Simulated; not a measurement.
# Band gap of MoS2/WS2 (van der Waals superlattice) (P3m1) from density functionals to GW, part 2 of 2

Aim: the gap of MoS2/WS2 (van der Waals superlattice) (P3m1) at several levels of theory on one structure, with the time that each takes.

Density functionals, hybrids and G0W0, plane waves, PAW. Known limits of the many-body steps: finite bands, screening cutoff and k mesh; no spin-orbit coupling in G0W0.

So far. Step 4 (HSE06 on the 6×6×2 mesh): Over mesh and listed points the gap is 1.137 eV, from k = Γ to k = (0.167, 0.167, 0.000). The least direct gap found is 2.120 eV, at k = (0.333, 0.333, 0.000). HSE06 against PBEsol: 1.137 − 0.589 = +0.548 eV. The runs also differ in mesh (12×12×2 and 6×6×2), so how much of this comes from the functional alone is not known.

The structure was built from a prototype and need not be the compound's stable phase.

In doubt: masses and optical values from hybrid runs of this build are listed as unsure (step 6), which bears on the screening that GW takes from such a start.

## Step 6: G0W0@HSE06, 9×9×2 mesh, 190 empty bands, screening to 90 eV, PAW set soft_1 files

This step: G0W0 on HSE06, plane waves, PAW; PAW set soft_1.

Contents of input.yaml:

```yaml
crystal:
  lattice:
    - [3.1121120014, 0.0, 0.0]
    - [-1.5560560007, 2.6951680527, 0.0]
    - [0.0, 0.0, 11.7440162626]
  atoms:
    - { symbol: Mo, position: [0.3333333333, 0.6666666667, 0.2499747247] }
    - { symbol: S, position: [0.6666666667, 0.3333333333, 0.3829651741] }
    - { symbol: S, position: [0.6666666667, 0.3333333333, 0.1169856793] }
    - { symbol: W, position: [0.6666666667, 0.3333333333, 0.750025261] }
    - { symbol: S, position: [0.3333333333, 0.6666666667, 0.8840237041] }
    - { symbol: S, position: [0.3333333333, 0.6666666667, 0.6160254567] }
kpoints:
  mp_grid: { grid: [9, 9, 2] }
hamiltonian:
  xc: hse06
  pseudopotentials: { kind: paw, paw: { folder: soft_1 } }
scf:
  occupations: { method: fixed }
gw:
  n_empty_bands: 190
  ecut_chi: 90
  qp_bands: [v2, c2]
  qp_kpoints: band_edges
  screening: { model: contour_deformation }
```

Run with:

```sh
$ dft run input.yaml --threads 3 --pin off --max-ram 92160MiB --backend cuda --events-out ev --progress --plain --runs-dir out --devices 1 --max-vram 13GiB
```

Numbers of over 12 decimals in the logs are rounded to 6 here.

Output:

```text
GPUs: using 1 of 1 available (devices: 1).
[...]
GPU FFT provider: cuFFT
GPU libraries: cuBLAS 13.8.2, cuFFT 12.4.0, cuSOLVER 12.3.4
Crystal: 6 atoms, lattice volume = 98.505 Å³
Basis set: ecut = 420 eV, 1899 PW (Γ)
Bands: 32, of which v1, the nominal top of the filled ones, is band 26 counted from 1 (25 counted from 0)
Symmetry: 6 space group operations
[...]
k-points: 24 of 162 (time reversal used)
[...]
1    27     15.1592   -13.5996    -4.0377   -17.9478  0.7769    15.4709    15.4697  root
     1    28     15.1592   -13.5996    -4.0377   -17.9478  0.7769    15.4709    15.4697  root
[...]
23    25     11.4826   -19.0082     0.5932   -18.7731  0.7771    11.8398    11.8407  root
    23    26     11.6888   -18.5969     0.6602   -18.1492  0.7915    11.9010    11.9014  root
    23    27     13.9275   -16.0951    -3.6009   -20.1424  0.7730    14.3758    14.3739  root
    23    28     14.3570   -15.7530    -3.5492   -19.6276  0.7904    14.6833    14.6824  root
[key lines of the parts left out:]
Free energy (F): -18960.084481 eV
Fermi energy:    12.508018 eV
```

It took 86 s on 1 × NVIDIA H100 80GB HBM3 (shared by 6 runs) with 3 threads of AMD EPYC 7R13 (Zen 3), shared host; peak memory 2.1 GiB; 2 min of CPU time.

Numbers from this step:

```
bands summed                                    : 216
RPA ε∞ on this mesh (eigenvalues)               : 6.380, 11.87, 11.87
plane waves in the screening matrix             : 205
G0W0 gap over the corrected points              : 1.251 eV
k of the valence top                            : 0, 0, 0
k of the conduction bottom                      : 0.1111, 0.2222, 0
starting gap on the mesh                        : 1.251 eV
Z at the valence top                            : 0.7845
Z at the conduction bottom                      : 0.7884
least direct G0W0 gap over the corrected points : 2.298 eV
```

Over 16 of 24 irreducible mesh points the G0W0 gap is 1.251 eV, from k = Γ to k = (0.111, 0.222, 0.000). The HSE06 gap of this run on the mesh is 1.251 eV. The two states that bound the G0W0 gap lie that far apart at the start, so the correction of the gap is 1.251 − 1.251 = +0.000 eV. G0W0@HSE06 against G0W0@PBEsol with 436 bands: 1.251 − 1.113 = +0.138 eV. The runs also differ in empty bands (410 and 190) and screening cutoff (eV) (150.0 and 90), so how much of this comes from the start alone is not known.

## Step 7: All levels together

Each gap is the least one over the points named; times are wall times on shared hosts, not benchmarks. A G0W0 time includes the run's own self-consistent start. Runs with listed points see these and the mesh alone, so an edge that moves elsewhere is missed. Rows marked * are further runs, not shown as steps, whose inputs differ from the G0W0 step on the same start in the columns given; solver thresholds can differ too.

| level | mesh | files, cutoff | bands summed, screening | points | gap (eV) | valence top | conduction bottom | least direct gap (eV) | time |
| --- | --- | --- | --- | --- | --- | --- | --- | --- | --- |
| PBEsol | 12×12×2 | soft_1 PAW, 420 eV | - | mesh and path | 0.589 | Γ | (0.167, 0.167, 0.000) | 1.657 | 8.4 s |
| PBEsol+SOC | 12×12×2 | soft_1 PAW, 420 eV | - | mesh and listed points | 0.544 | Γ | (0.167, 0.167, 0.000) | 1.482 | 9.5 s |
| HSE06 | 6×6×2 | soft_1 PAW, 420 eV | - | mesh and listed points | 1.137 | Γ | (0.167, 0.167, 0.000) | 2.120 | 18 s |
| G0W0@PBEsol* | 9×9×2 | soft_1 PAW, 420 eV | 129, 60 eV | 16 of 24 irreducible mesh points | 1.013 | Γ | (0.111, 0.222, 0.000) | 2.208 | 36 s |
| G0W0@PBEsol | 9×9×2 | soft_1 PAW, 420 eV | 436, 150 eV | 16 of 24 irreducible mesh points | 1.113 | Γ | (0.111, 0.222, 0.000) | 2.199 | 1.7 min |
| G0W0@HSE06 | 9×9×2 | soft_1 PAW, 420 eV | 216, 90 eV | 16 of 24 irreducible mesh points | 1.251 | Γ | (0.111, 0.222, 0.000) | 2.298 | 86 s |

## Step 8: Summary of results

```json
{
 "PBEsol, over mesh and path": "0.589 eV",
 "PBEsol+SOC, over mesh and listed points": "0.544 eV",
 "HSE06, over mesh and listed points": "1.137 eV",
 "G0W0@PBEsol (436 bands, 9×9×2), over 16 of 24 irreducible mesh points": "1.113 eV",
 "G0W0@HSE06, over 16 of 24 irreducible mesh points": "1.251 eV",
 "known limits": "finite bands, screening cutoff and k mesh; no spin-orbit coupling in G0W0"
}
```

**Reading.** The rows run from 0.544 eV (PBEsol+SOC) to 1.251 eV (G0W0@HSE06). They differ in mesh, bands and screening cutoff of G0W0 and the points over which the gap was sought as well as in level, so only pairs that share these are like for like. PBEsol+SOC against PBEsol: 0.544 − 0.589 = −0.045 eV, with the same mesh, set of files (read in its fully relativistic form for the spin-orbit run) and cutoff, and both edges at the same k points. The spin-orbit run sees mesh and listed points alone, so its gap is an upper bound: the coupling can move an edge off these points, the more so as this crystal has no centre of inversion, and the change over the zone, its sign included where it is small, is not known. G0W0@PBEsol (436 bands, 9×9×2) moves the gap of its own start on the mesh by 1.113 − 0.697 = +0.416 eV, between the same two levels. Over mesh and path, PBEsol puts the conduction bottom at k = (0.167, 0.167, 0.000), where no G0W0 correction was computed. The G0W0 gap over the whole zone is therefore not known from this run; at its settings it can only be equal to or under the 1.113 eV found, and no correction is carried over from another point. For the start itself the gap is 0.589 eV over mesh and path and 0.697 eV on the mesh of the G0W0 run, in runs that differ in mesh (12×12×2 and 9×9×2). G0W0@HSE06 moves the gap of its own start on the mesh by 1.251 − 1.251 = +0.000 eV, between the same two levels. Over mesh and listed points, HSE06 puts the conduction bottom at k = (0.167, 0.167, 0.000), where no G0W0 correction was computed. The G0W0 gap over the whole zone is therefore not known from this run; at its settings it can only be equal to or under the 1.251 eV found, and no correction is carried over from another point. For the start itself the gap is 1.137 eV over mesh and listed points and 1.251 eV on the mesh of the G0W0 run, in runs that differ in mesh (6×6×2 and 9×9×2). What spin-orbit coupling does to the G0W0 levels was not computed, so no sum with the G0W0 gap is formed. For G0W0@PBEsol: from 129 bands and 60 eV to 436 bands and 150 eV the gap moves by 1.113 − 1.013 = +0.100 eV; bands and screening cutoff rise together, so their parts are not told apart. Two runs can't test a law of convergence, so the limit is not known. The other G0W0 rows are shown at one basis each (216 bands), so their distance from the limit is not known here. The G0W0 runs are scalar-relativistic. No pair of G0W0 runs that differ in the mesh alone is shown (9×9×2 is a supercell whose nearest images lie 23 Å apart), so the error from the mesh is not known here. G0W0 is shown with one set of atomic data (soft_1 PAW), so the error from the files is not known here.

[Paths, hosts, dates, memory and timing lines, banners, echoed tables and standing remarks are left out of the program output.]

[Logs are printed without paths, hosts, clocks, repeated set-up lines and the standing remarks that a program may print on its own settings, such as how far it seeks lower states.]

[Runs of the session that timed out or met a known fault of the program may be left out.]

[Cells called generated may have been cut or substituted from an entry of the Crystallography Open Database or the Materials Project.]

[Hosts, paths, dates, database ids (printed as entryN), source tags and the programs' standing remarks are cut or masked in the printed files.]

[Where an RPA ε∞ is given, it is that of the G0W0 mesh and is not shown converged in it. Names of k-points follow the symmetry that the program found, which can be lower than the space group named. Band edges on a path are those of the sampled points; other points can move an edge, and change direct to indirect where valleys lie close.]

[Hybrid gaps are those of their k-mesh and are not shown converged in it.]
